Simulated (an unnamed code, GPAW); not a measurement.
# Work function of Si/Al(111) at several levels

Aim: the work function of both faces of Si/Al(111), and its spread over functionals and bases.

Program: GPAW 26.7.0 and the unnamed code. Level of theory: unnamed-code plane waves; slab in vacuum with a dipole correction, relaxation; PAW set soft_1, in the first sound run; inputs show where later runs differ. Results are calculated unless marked as measured.

## (1) The structure

The cell holds 18 atoms: 16 Al and 2 Si. Its edges and angles: a = 5.728 Å, b = 5.728 Å, c = 22.804 Å, α = 90.0°, β = 90.0°, γ = 60.0°. Vacuum lies along c.

## (2) Relaxing the atoms

The atoms are relaxed first, since the surface dipole, and with it the work function, follows the positions of the outer layers. The lowest 8 atoms are held at bulk positions and keep their forces.

input.yaml reads:

```yaml
crystal:
  lattice:
    - [5.7275649276, 0.0, 0.0]
    - [2.8637824638, 4.9602167291, 0.0]
    - [0.0, 0.0, 22.80375686]
  atoms:
    - { symbol: Al, position: [0.0, 0.0, 0.3069669635] }
    - { symbol: Al, position: [0.1666666666, 0.1666666666, 0.4095057077] }
    - { symbol: Al, position: [0.3333333334, 0.3333333334, 0.5120444518] }
    - { symbol: Al, position: [0.0, 0.0, 0.6145831959] }
    - { symbol: Al, position: [0.0, 0.5, 0.3069669635] }
    - { symbol: Al, position: [0.1666666667, 0.6666666666, 0.4095057077] }
    - { symbol: Al, position: [0.3333333334, 0.8333333334, 0.5120444518] }
    - { symbol: Al, position: [0.0, 0.5, 0.6145831959] }
    - { symbol: Al, position: [0.5, 0.0, 0.3069669635] }
    - { symbol: Al, position: [0.6666666666, 0.1666666666, 0.4095057077] }
    - { symbol: Al, position: [0.8333333334, 0.3333333334, 0.5120444518] }
    - { symbol: Al, position: [0.5, 0.0, 0.6145831959] }
    - { symbol: Al, position: [0.5, 0.5, 0.3069669635] }
    - { symbol: Al, position: [0.6666666666, 0.6666666666, 0.4095057077] }
    - { symbol: Al, position: [0.8333333333, 0.8333333334, 0.5120444518] }
    - { symbol: Al, position: [0.5, 0.5, 0.6145831959] }
    - { symbol: Si, position: [0.1666666667, 0.1666666667, 0.6930330365] }
    - { symbol: Si, position: [0.6666666667, 0.1666666667, 0.6930330365] }
kpoints:
  mp_grid: { grid: [7, 7, 1] }
hamiltonian:
  xc: pbe
  pseudopotentials: { kind: paw, paw: { folder: soft_1 } }
scf:
  occupations: { method: fermi_dirac, width: 0.1 }
efield:
  axis: 3
  dipole_correction: true
  ramp_width: 0.05
relax:
  f_tol: 0.02
  max_steps: 60
  constraints: [{ sites: [0, 1, 4, 5, 8, 9, 12, 13] }]
output:
  write_potential: true
  write_density: true
  volumetric_format: npy
```

On the command line:

```
$ dft run input.yaml --threads 4 --pin off --max-ram 8192MiB --backend cpu --events-out ev --progress --plain --runs-dir out
```

Numbers of over 12 decimals in the logs are rounded to 6 here.

Output:

```text
Engine: dft, aarch64-unknown-linux-gnu
Pseudopotentials: kind: paw
Pseudopotential: Al, paw, valence charge 3, recommended cutoff 420 eV (normal), soft_1/Al.paw
Pseudopotential: Si, paw, valence charge 4, recommended cutoff 420 eV (normal), soft_1/Si.paw
Functional definition: PBE
  parameter kappa = 0.804
  parameter beta = 0.066725
  exchange = pbe_x(kappa = kappa, mu = beta*pi^2/3)
  correlation = pbe_c(beta = beta)
Crystal: 18 atoms, lattice volume = 647.854 Å³
Basis set: ecut = 420 eV, 12713 PW (Γ), exchange–correlation on 80×80×320 points (8 copies of the dense FFT grid, shifted against one another)
Bands: 46, of which v1, the nominal top of the filled ones, is band 28 counted from 1 (27 counted from 0)
Symmetry: 4 space group operations
Space group: Pm (ITA 6), of the structure as read, at distance tolerance 8.7e-5 Å
k-points: 16 of 49 (time reversal used)
Non-local potential: Al, projectors of the file, l = 0: 2, l = 1: 2, l = 2: 1
Non-local potential: Si, projectors of the file, l = 0: 2, l = 1: 2, l = 2: 1
PAW form: soft (Blöchl's): semilocal exchange-correlation on the pseudo side does not see the compensation charge
PAW one-centre angular grid: Al, 110 points (default); XC on 64 Gauss nodes
PAW one-centre angular grid: Si, 110 points (default); XC on 64 Gauss nodes
Initial density: superposition of atomic densities (neutral atoms: chi_scale 0, normalization atom)
Initial wavefunctions: pseudopotential atomic-orbital guess
Functional: x = pbe(κ = 0.804, μ = 0.219515), c = pbe(β = 0.066725)
SCF iter   1: F=—  HF=-9869.787919 eV  |F-HF|=—  |Δ(HF+E_count)|=         —  Δρ=1.99e-2  dr2=1.88e1  ethr=3.10e-3  p=0.000 e·Å  D=5.50e-8 V/Å  ΔV_dip=-0.00 eV  dr2_dipole=2.28e0  V_vac-E_F(+/−)=6.69/6.69 eV  ⟨swp⟩=9.1  Hψ=4504  notcnv=0  defer=8
efield: sawtooth ramp at fractional position 0.9750 (placed from the atoms, in the widest stretch of the axis that holds none; the zero of the levels goes with the place), width 0.0500; the density the first Hamiltonian is built on has a dipole p = 0.000 e·Å; the dipole correction subtracts the counter field D = 5.50e-8 V/Å, which shifts the + side's vacuum level by -0.00 eV against the − side's; the planar-averaged density in the ramp window peaks in size at 1.5e-7 e/Å³
preconditioner: auto → LDOS  [metal: Δε(μ)=0.015 eV  Ē_g=6.580 eV  σ=0.100 eV  W_gap=0.04  n_scr=66 (ndim 8)  ℏωp=10.9 eV  f_vac=0.407  D(μ)=9.09/eV (n_scr^D=52)  β→1.0]
SCF iter   2: F=—  HF=-9867.669906 eV  |F-HF|=—  |Δ(HF+E_count)|=    2.12e0  Δρ=1.15e-2  dr2=2.28e0  ethr=3.10e-3  p=-0.101 e·Å  D=-2.82e-2 V/Å  ΔV_dip=0.64 eV  dr2_dipole=5.24e-3  V_vac-E_F(+/−)=4.66/4.02 eV  ⟨swp⟩=5.4  Hψ=2160  notcnv=0  defer=30
SCF iter   3: F=—  HF=-9867.373712 eV  |F-HF|=—  |Δ(HF+E_count)|=   2.96e-1  Δρ=3.44e-3  dr2=4.15e-1  ethr=3.10e-3  p=-0.109 e·Å  D=-3.04e-2 V/Å  ΔV_dip=0.69 eV  dr2_dipole=2.77e-2  V_vac-E_F(+/−)=5.15/4.45 eV  ⟨swp⟩=3.9  Hψ=1646  notcnv=0  defer=29
SCF iter   4: F=—  HF=-9867.306693 eV  |F-HF|=—  |Δ(HF+E_count)|=   6.70e-2  Δρ=7.67e-4  dr2=2.68e-2  ethr=7.42e-4  p=-0.109 e·Å  D=-3.04e-2 V/Å  ΔV_dip=0.69 eV  dr2_dipole=7.52e-3  V_vac-E_F(+/−)=4.90/4.21 eV  ⟨swp⟩=3.1  Hψ=1472  notcnv=0  defer=27
SCF iter   5: F=—  HF=-9867.305215 eV  |F-HF|=—  |Δ(HF+E_count)|=   1.48e-3  Δρ=1.92e-4  dr2=8.52e-4  ethr=4.78e-5  p=-0.115 e·Å  D=-3.21e-2 V/Å  ΔV_dip=0.73 eV  dr2_dipole=2.65e-4  V_vac-E_F(+/−)=4.83/4.10 eV  ⟨swp⟩=2.6  Hψ=1117  notcnv=0  defer=25
SCF iter   6: F=—  HF=-9867.305316 eV  |F-HF|=—  |Δ(HF+E_count)|=   1.01e-4  Δρ=5.52e-5  dr2=8.49e-5  ethr=1.52e-6  p=-0.116 e·Å  D=-3.25e-2 V/Å  ΔV_dip=0.74 eV  dr2_dipole=8.04e-6  V_vac-E_F(+/−)=4.82/4.08 eV  ⟨swp⟩=2.1  Hψ=1206  notcnv=0  defer=26
SCF iter   7: F=-9867.305320 eV  HF=-9867.305321 eV  |F-HF|=9.32e-7  |Δ(HF+E_count)|=   5.24e-6  Δρ=1.50e-5  dr2=4.80e-6  ethr=1.79e-8  p=-0.117 e·Å  D=-3.27e-2 V/Å  ΔV_dip=0.74 eV  dr2_dipole=6.04e-8  V_vac-E_F(+/−)=4.81/4.07 eV  ⟨swp⟩=14.2  Hψ=7436  notcnv=0
SCF 1 converged in 7 iterations: F = -9867.305320 eV  dr2 = 4.80e-6
  greatest PAW one-centre occupation: 0.702 electrons in one spin orbital (limit 2), on the Si atom at site 17 (counted from 0), in its partial waves of l = 0
relax step   1: F+E_penalty+E_count = -9867.30531981 eV  Δ(F+E_penalty+E_count) = +0.000e0 eV  max|allowed force component| = 1.351e0 eV/Å  Δτ_max = 0.0000 Å  (7 SCF iters, dr2 threshold 1.00e-5 eV, accepted)
Initial density: handed on by an earlier stage of this run
Initial wavefunctions: those handed on with the density
iter 1 solved again at ethr=9.92e-4 eV; its pass at ethr=3.10e-3 eV (dr2=5.55e-1 eV) is discarded
SCF iter   1: F=—  HF=-9867.615091 eV  |F-HF|=—  |Δ(HF+E_count)|=         —  Δρ=2.76e-3  dr2=4.95e-1  ethr=9.92e-4  p=-0.117 e·Å  D=-3.27e-2 V/Å  ΔV_dip=0.74 eV  dr2_dipole=1.46e-1  V_vac-E_F(+/−)=4.80/4.06 eV  ⟨swp⟩=1.6  Hψ=2825  notcnv=0  defer=23
efield: sawtooth ramp at fractional position 0.9750 (handed on by an earlier solve), width 0.0500; the density the first Hamiltonian is built on has a dipole p = -0.117 e·Å; the dipole correction subtracts the counter field D = -3.27e-2 V/Å, which shifts the + side's vacuum level by +0.74 eV against the − side's; the planar-averaged density in the ramp window peaks in size at 2.8e-6 e/Å³
preconditioner: auto → LDOS  [metal: Δε(μ)=0.012 eV  Ē_g=6.399 eV  σ=0.100 eV  W_gap=0.03  n_scr=66 (ndim 8)  ℏωp=10.9 eV  f_vac=0.425  D(μ)=9.88/eV (n_scr^D=54)  β→1.0]
SCF iter   2: F=—  HF=-9867.579488 eV  |F-HF|=—  |Δ(HF+E_count)|=   3.56e-2  Δρ=1.84e-3  dr2=6.45e-2  ethr=8.84e-4  p=-0.123 e·Å  D=-3.44e-2 V/Å  ΔV_dip=0.78 eV  dr2_dipole=5.07e-3  V_vac-E_F(+/−)=4.85/4.06 eV  ⟨swp⟩=2.9  Hψ=1319  notcnv=0  defer=22
SCF iter   3: F=—  HF=-9867.569521 eV  |F-HF|=—  |Δ(HF+E_count)|=   9.97e-3  Δρ=6.71e-4  dr2=1.32e-2  ethr=1.15e-4  p=-0.112 e·Å  D=-3.13e-2 V/Å  ΔV_dip=0.71 eV  dr2_dipole=6.96e-4  V_vac-E_F(+/−)=4.77/4.06 eV  ⟨swp⟩=2.6  Hψ=1440  notcnv=0  defer=22
SCF iter   4: F=—  HF=-9867.567198 eV  |F-HF|=—  |Δ(HF+E_count)|=   2.32e-3  Δρ=2.38e-4  dr2=1.63e-3  ethr=2.35e-5  p=-0.115 e·Å  D=-3.20e-2 V/Å  ΔV_dip=0.73 eV  dr2_dipole=3.55e-5  V_vac-E_F(+/−)=4.79/4.06 eV  ⟨swp⟩=1.9  Hψ=1033  notcnv=0  defer=22
SCF iter   5: F=—  HF=-9867.566957 eV  |F-HF|=—  |Δ(HF+E_count)|=   2.41e-4  Δρ=3.84e-5  dr2=4.37e-5  ethr=2.91e-6  p=-0.116 e·Å  D=-3.24e-2 V/Å  ΔV_dip=0.74 eV  dr2_dipole=1.35e-6  V_vac-E_F(+/−)=4.80/4.06 eV  ⟨swp⟩=2.4  Hψ=1113  notcnv=0  defer=22
[...]
SCF iter   5: F=-9867.620826 eV  HF=-9867.620827 eV  |F-HF|=2.88e-7  |Δ(HF+E_count)|=   6.73e-7  Δρ=1.25e-5  dr2=2.14e-6  ethr=3.18e-8  p=-0.111 e·Å  D=-3.10e-2 V/Å  ΔV_dip=0.71 eV  dr2_dipole=2.56e-7  V_vac-E_F(+/−)=4.78/4.07 eV  ⟨swp⟩=14.2  Hψ=7324  notcnv=0
SCF 3 converged in 5 iterations: F = -9867.620826 eV  dr2 = 2.14e-6
  Residual-converged pass: ⟨swp⟩=1.2  Hψ=803  notcnv=0  max |occ|·‖R‖ = 7.1e-9 eV (tolerance 1.0e-8 eV)  dr2=2.14e-6  dr2_onsite=1.32e-8  max |Δocc| = 6.4e-11
relax step   3: F+E_penalty+E_count = -9867.62082635 eV  Δ(F+E_penalty+E_count) = -5.388e-2 eV  max|allowed force component| = 5.099e-2 eV/Å  Δτ_max = 0.0858 Å  (5 SCF iters, dr2 threshold 1.78e-5 eV, accepted)
[...]
relax step   4: F+E_penalty+E_count = -9867.62046725 eV  Δ(F+E_penalty+E_count) = +3.591e-4 eV  max|allowed force component| = 5.789e-2 eV/Å  Δτ_max = 0.0586 Å  (6 SCF iters, rejected (line search))
SCF iter   1: F=—  HF=-9867.623681 eV  |F-HF|=—  |Δ(HF+E_count)|=         —  Δρ=5.55e-4  dr2=8.70e-3  ethr=1.59e-4  p=-0.109 e·Å  D=-3.03e-2 V/Å  ΔV_dip=0.69 eV  dr2_dipole=2.00e-4  V_vac-E_F(+/−)=4.78/4.09 eV  ⟨swp⟩=2.1  Hψ=1700  notcnv=0  defer=21
efield: sawtooth ramp at fractional position 0.9750 (handed on by an earlier solve), width 0.0500; the density the first Hamiltonian is built on has a dipole p = -0.109 e·Å; the dipole correction subtracts the counter field D = -3.03e-2 V/Å, which shifts the + side's vacuum level by +0.69 eV against the − side's; the planar-averaged density in the ramp window peaks in size at 3.0e-6 e/Å³
preconditioner: auto → LDOS  [metal: Δε(μ)=0.014 eV  Ē_g=6.368 eV  σ=0.100 eV  W_gap=0.04  n_scr=66 (ndim 8)  ℏωp=10.9 eV  f_vac=0.421  D(μ)=9.85/eV (n_scr^D=54)  β→1.0]
SCF iter   2: F=—  HF=-9867.622507 eV  |F-HF|=—  |Δ(HF+E_count)|=   1.17e-3  Δρ=1.44e-4  dr2=5.02e-4  ethr=1.55e-5  p=-0.110 e·Å  D=-3.06e-2 V/Å  ΔV_dip=0.70 eV  dr2_dipole=8.84e-5  V_vac-E_F(+/−)=4.78/4.08 eV  ⟨swp⟩=2.8  Hψ=1288  notcnv=0  defer=21
SCF iter   3: F=—  HF=-9867.622536 eV  |F-HF|=—  |Δ(HF+E_count)|=   2.83e-5  Δρ=5.81e-5  dr2=7.43e-5  ethr=8.97e-7  p=-0.110 e·Å  D=-3.06e-2 V/Å  ΔV_dip=0.70 eV  dr2_dipole=5.02e-7  V_vac-E_F(+/−)=4.78/4.08 eV  ⟨swp⟩=2.9  Hψ=1323  notcnv=0  defer=21
SCF iter   4: F=—  HF=-9867.622531 eV  |F-HF|=—  |Δ(HF+E_count)|=   4.42e-6  Δρ=1.17e-5  dr2=2.17e-6  ethr=1.33e-7  p=-0.110 e·Å  D=-3.06e-2 V/Å  ΔV_dip=0.70 eV  dr2_dipole=7.58e-10  V_vac-E_F(+/−)=4.78/4.08 eV  ⟨swp⟩=2.5  Hψ=1167  notcnv=0  defer=21
SCF iter   5: F=-9867.622532 eV  HF=-9867.622532 eV  |F-HF|=6.03e-9  |Δ(HF+E_count)|=   4.46e-7  Δρ=2.35e-6  dr2=7.46e-8  ethr=1.79e-10  p=-0.110 e·Å  D=-3.07e-2 V/Å  ΔV_dip=0.70 eV  dr2_dipole=2.01e-8  V_vac-E_F(+/−)=4.78/4.08 eV  ⟨swp⟩=10.2  Hψ=6215  notcnv=0
SCF 5 converged in 5 iterations: F = -9867.622532 eV  dr2 = 7.46e-8
relax step   5: F+E_penalty+E_count = -9867.62253162 eV  Δ(F+E_penalty+E_count) = -1.705e-3 eV  max|allowed force component| = 4.937e-3 eV/Å  Δτ_max = 0.0293 Å  (5 SCF iters, accepted)
NSCF: frozen V_eff on 16 k-points
the search or the solves at the SCF's close seem to have found levels that the self-consistency loop had missed (the run counts 2). By its estimate they hold under 1e-12 electrons; where the run keeps them, the occupations were computed again with them
WARN: The output density's exchange-correlation potential varies sharply where the density is thin. Do not read a vacuum level from v_tot or v_xc, or from such a field of the output density. On a cell that repeats whose density bears no net charge and no dipole along the vacuum's axis use v_es (v_loc + v_h of the components); under efield.dipole_correction with no amplitude use v_es + v_field, which holds any externa [...]
SCF converged after 5 iterations
Free energy (F): -9867.622532 eV
Harris-Foulkes:  -9867.622532 eV  (|F-HF|=6.03e-9)
Internal energy: -9867.305651 eV  (E = F + TS)
E sigma→0 (E₀):  -9867.464091 eV
Entropy (-TS):   -0.316881 eV (-17.604 meV/atom)
Fermi energy:    1.302880 eV
Dipole field:    D = -0.030770 V/Å  (p = -0.110165 e·Å, saw-weighted, corrected)
Work function:   Φ+ = 4.7777 eV   Φ− = 4.0760 eV
Levels:          The Fermi level and band energies are counted from a zero that moves with the ramp; work functions are not
--- Per-component energies (eV) ---
  E_band       = -165.082153
  E_kinetic    = 425.776464
  E_local      = -10366.285855  (includes V_loc(G=0)·N_el)
  E_nonlocal   = 206.461835
  E_hartree    = 5088.496258
  E_xc         = -707.304351
  E_vxc        = -550.276058  (∫ρ·V_xc dr)
  E_paw        = -8531.926336  (= ΣΔE_a)
  E_vpaw       = -57.529037  (= ΣTr[D̂ρ^β])
  E_aug_tail   = 0.000056  (compensation charges beyond the density's cutoff)
  E_efield     = 0.001695  (sawtooth field / dipole correction)
  E_vefield    = -0.219776  (∫n·V_field dr)
  E_ewald      = 4017.474584
  E_smearing   = -0.316881  (= −TS)
  E_closure    = -0.000000  (closes the sum)
  Σ components = -9867.622532   (vs F -9867.622532, Δ=0.00e0)
--- Forces (eV/Å), atoms counted from 1 ---
  atom   1  Al     0.00000000    -0.02374944    -0.05192405
  atom   2  Al     0.00000000     0.00377960     0.12120492
  atom   3  Al    -0.00000000    -0.00225732     0.00493690
  atom   4  Al    -0.00000000     0.00294149     0.00055779
  atom   5  Al     0.00000000     0.02346370    -0.05360843
  atom   6  Al     0.00000000    -0.00437095    -0.02258980
  atom   7  Al     0.00000000     0.00056737    -0.00008741
  atom   8  Al     0.00000000    -0.00384981    -0.00149669
  atom   9  Al     0.00000000    -0.02374944    -0.05192405
  atom  10  Al     0.00000000     0.00377960     0.12120492
  atom  11  Al    -0.00000000    -0.00225732     0.00493690
  atom  12  Al    -0.00000000     0.00294149     0.00055779
  atom  13  Al     0.00000000     0.02346370    -0.05360843
  atom  14  Al     0.00000000    -0.00437095    -0.02258980
  atom  15  Al     0.00000000     0.00056737    -0.00008741
  atom  16  Al     0.00000000    -0.00384981    -0.00149669
  atom  17  Si     0.00000000     0.00346261     0.00302495
  atom  18  Si     0.00000000     0.00346261     0.00302495
  max |Σ_I F_I| component: 3.63e-5 eV/Å
--- Band table (eV; the first three rows and the last of 16) ---
  k-point 0: bands = [... 24 lower, -0.3671, -0.2504, 0.0895, 0.5365, 0.6863, 1.1149, 1.2194, 1.2877, ... 14 higher]
  k-point 1: bands = [... 24 lower, -0.1249, 0.0080, 0.2012, 0.5599, 0.9692, 1.1865, 1.2488, 1.4958, ... 14 higher]
  k-point 2: bands = [... 24 lower, 0.4320, 0.5286, 0.6964, 0.7586, 1.2921, 1.3920, 1.9500, 2.1134, ... 14 higher]
  k-point 15: bands = [... 24 lower, 0.0285, 0.8768, 1.4393, 1.7162, 2.0297, 2.1128, 2.4131, 2.4550, ... 14 higher]
--- Relaxed structure (5 steps of the walk, 4 accepted, 0 SCFs on fresh bases) ---
  F+E_penalty+E_count = -9867.62253162 eV   max|allowed force component| = 4.937e-3 eV/Å
  atoms:
    - { symbol: Al, position: [-2.3129646349050073e-18, 0.0, 0.306967] }
    - { symbol: Al, position: [0.166667, 0.1666666666, 0.409506] }
    - { symbol: Al, position: [0.333934, 0.332132, 0.512381] }
    - { symbol: Al, position: [0.00666513, -0.013330, 0.612999] }
    - { symbol: Al, position: [0.0, 0.5, 0.306967] }
    - { symbol: Al, position: [0.166667, 0.6666666666, 0.409506] }
    - { symbol: Al, position: [0.334206, 0.831587, 0.509405] }
    - { symbol: Al, position: [-0.00524417, 0.510488, 0.614308] }
    - { symbol: Al, position: [0.5, 0.0, 0.306967] }
    - { symbol: Al, position: [0.6666666667, 0.1666666666, 0.409506] }
    - { symbol: Al, position: [0.833934, 0.332132, 0.512381] }
    - { symbol: Al, position: [0.506665, -0.013330, 0.612999] }
    - { symbol: Al, position: [0.5, 0.5, 0.306967] }
    - { symbol: Al, position: [0.666667, 0.6666666666, 0.409506] }
    - { symbol: Al, position: [0.834206, 0.831587, 0.509405] }
    - { symbol: Al, position: [0.494756, 0.510488, 0.614308] }
    - { symbol: Si, position: [0.158313, 0.183373, 0.698715] }
    - { symbol: Si, position: [0.658313, 0.183373, 0.698715] }
```

It took 45 s on 4 threads of Arm Neoverse V2, shared host; peak memory 1.2 GiB; 2.9 min of CPU time.

The steps of the relaxation:

```tsv
step	energy less that of the first step (eV)	largest force component (eV/Å)
1	0.0000	1.3509
2	-0.2616	0.5341
3	-0.3155	0.0510
4	-0.3151	0.0579
5	-0.3172	0.0049
```

Relaxation step 4 was tried and not accepted.

Forces are held to the 4 operations that the run works with; a distortion that breaks them can't arise in this run.

The atoms that moved most (Å):

```tsv
atom	dx	dy	dz	length
Si18	0.000	0.083	0.130	0.154
Si17	0.000	0.083	0.130	0.154
Al4	0.000	-0.066	-0.036	0.075
Al12	0.000	-0.066	-0.036	0.075
Al15	0.000	-0.009	-0.060	0.061
Al7	0.000	-0.009	-0.060	0.061
Al8	0.000	0.052	-0.006	0.052
Al16	0.000	0.052	-0.006	0.052
```

The relaxed structure:

```
Al Si
1.0
     5.72756    0.00000    0.00000
     2.86378    4.96022    0.00000
     0.00000    0.00000   22.80376
Al Si
16 2
Direct
  0.00000 0.00000 0.30697
  0.16667 0.16667 0.40951
  0.33393 0.33213 0.51238
  0.00667 0.98667 0.61300
  0.00000 0.50000 0.30697
  0.16667 0.66667 0.40951
  0.33421 0.83159 0.50941
  0.99476 0.51049 0.61431
  0.50000 0.00000 0.30697
  0.66667 0.16667 0.40951
  0.83393 0.33213 0.51238
  0.50667 0.98667 0.61300
  0.50000 0.50000 0.30697
  0.66667 0.66667 0.40951
  0.83421 0.83159 0.50941
  0.49476 0.51049 0.61431
  0.15831 0.18337 0.69871
  0.65831 0.18337 0.69871
```

This step gave:

```
free energy             : -9867.6225 eV
smearing term TS        : 0.3169 eV
symmetry operations     : 4
upper work function     : 4.778 eV
lower work function     : 4.076 eV
dipole along the normal : -0.1102 e·Å
dipole field            : -0.03077 V/Å
vacuum level above      : 6.081 eV
vacuum level below      : 5.379 eV
```

The electrostatic potential energy of an electron (with the applied field's), less the Fermi level, planar mean oscillates, so the rows of the table below give means over windows of 2.28 Å about each position, cut where the curve ends. Its maxima inside the range that stand out by 2 % of the span (Å: eV): 7.0: -5.41, 8.1: -0.522, 9.4: -5.59, 10.5: -0.670, 11.7: -5.56, 12.8: -0.441, 14.0: -5.44, 15.1: -1.04, 22.2: 4.78. Its minima: 6.7: -6.05, 7.4: -6.10, 9.0: -6.18, 9.7: -6.21, 11.3: -6.17, 12.0: -6.15, 13.7: -6.12, 14.4: -6.03, 15.7: -3.52.

Electrostatic potential energy of an electron (with the applied field's), less the Fermi level, planar mean against z; means over each step:

```tsv
z (Å)	electrostatic potential energy of an electron (with the applied field's), less the Fermi level, planar mean (eV)
1.14	4.12
3.42	4.06
5.70	0.266
7.98	-4.04
10.26	-4.16
12.54	-4.03
14.82	-3.92
17.10	1.99
19.38	4.77
21.66	4.75
```

The valence density, planar mean by z:

z (Å), valence density, planar mean (e/Å³) and a bar:
```
      2.0      0.000 
      2.5      0.000 
      3.0      0.000 
      3.5      0.000 
      4.0      0.001 
      4.5      0.004 #
      5.0      0.013 ##
      5.5      0.041 ######
      6.0      0.104 ################
      6.5      0.169 ##########################
      7.0      0.184 #############################
      7.5      0.181 ############################
      8.0      0.176 ############################
      8.5      0.183 #############################
      9.0      0.182 ############################
      9.5      0.179 ############################
     10.0      0.186 #############################
     10.5      0.182 ############################
     11.0      0.185 #############################
     11.5      0.179 ############################
     12.0      0.181 ############################
     12.5      0.181 ############################
     13.0      0.177 ############################
     13.5      0.180 ############################
     14.0      0.182 ############################
     14.5      0.192 ##############################
     15.0      0.190 ##############################
     15.5      0.168 ##########################
     16.0      0.143 ######################
     16.5      0.118 ##################
     17.0      0.058 #########
     17.5      0.018 ###
     18.0      0.005 #
     18.5      0.001 
     19.0      0.000 
     19.5      0.000 
     20.0      0.000 
     20.5      0.000
```

The relaxation lowered the energy of the cell by 0.317 eV.

(Continued in part 2 of 3.)

[Logs are printed without paths, hosts, clocks, repeated set-up lines and the standing remarks that a program may print on its own settings, such as how far it seeks lower states.]

[Hosts, paths, dates, database ids (printed as entryN), source tags and the programs' standing remarks are cut or masked in the printed files.]
